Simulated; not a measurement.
# Calculated records

```cif
data_zn
_symmetry_space_group_name_H-M 'P 1'
_symmetry_Int_Tables_number 1
_cell_length_a 2.6648
_cell_length_b 2.6648
_cell_length_c 62.5203
_cell_angle_alpha 90.000
_cell_angle_beta 90.000
_cell_angle_gamma 120.000
_cell_volume 384.49
loop_
_atom_site_label
_atom_site_type_symbol
_atom_site_fract_x
_atom_site_fract_y
_atom_site_fract_z
_atom_site_occupancy
Zn1 Zn 0.33333 0.66667 0.11196 1
Zn2 Zn 0.66667 0.33333 0.15152 1
Zn3 Zn 0.33333 0.66667 0.19109 1
Zn4 Zn 0.66667 0.33333 0.23065 1
Zn5 Zn 0.33333 0.66667 0.27021 1
Zn6 Zn 0.66667 0.33333 0.30977 1
Zn7 Zn 0.33333 0.66667 0.34933 1
Zn8 Zn 0.66667 0.33333 0.38889 1
Zn9 Zn 0.33333 0.66667 0.42845 1
Zn10 Zn 0.66667 0.33333 0.46801 1
Zn11 Zn 0.66667 0.33333 0.53199 1
Zn12 Zn 0.33333 0.66667 0.57155 1
Zn13 Zn 0.66667 0.33333 0.61111 1
Zn14 Zn 0.33333 0.66667 0.65067 1
Zn15 Zn 0.66667 0.33333 0.69023 1
Zn16 Zn 0.33333 0.66667 0.72979 1
Zn17 Zn 0.66667 0.33333 0.76935 1
Zn18 Zn 0.33333 0.66667 0.80891 1
Zn19 Zn 0.66667 0.33333 0.84848 1
Zn20 Zn 0.33333 0.66667 0.88804 1
_calc_subject 'Gap series from Zn(0001) / 4.0 Å vacuum / Zn(0001)'
_calc_method 'plane-wave DFT, PBE, PAW files; density and current solved under bias between two reservoirs (Landauer), atoms on ideal sites; PAW set soft_1 (and 2 further levels or steps)'
_calc_program 'unnamed code'
_calc_settings_of_one_run 'cutoff 420 eV, 8×8×1 k-mesh, Fermi-Dirac occupations, smearing width 0.1 eV, left face Zn(0001), right face Zn(0001), gap 4 A, plane to plane, PAW set soft 1'
_calc_cost '2 runs, 10 min in all on 4 threads of Arm Neoverse V1, shared host (the runs of this entry)'
_calc_notes 'The program’s warnings: xc potential rough in thin density. On every other k-point the current at 4 Å differs by up to 7.2 % (at 0.4 V), a sign, though no proof, that the mesh serves.'
_calc_i_v_at_0p4_v_gap_4_a '0.1813 G0 per cell'
_calc_i_v_at_0p4_v_gap_5p5_a '0.01474 G0 per cell'
_calc_decay_constant_beta_between_the_two_widest_gaps '1.67 Å⁻¹'
_calc_apparent_barrier_2beta_2_8m_from_the_widest_gaps '2.67 eV'
```

[Logs are printed without paths, hosts, clocks, repeated set-up lines and the standing remarks that a program may print on its own settings, such as how far it seeks lower states.]

[Hosts, paths, dates, database ids (printed as entryN), source tags and the programs' standing remarks are cut or masked in the printed files.]
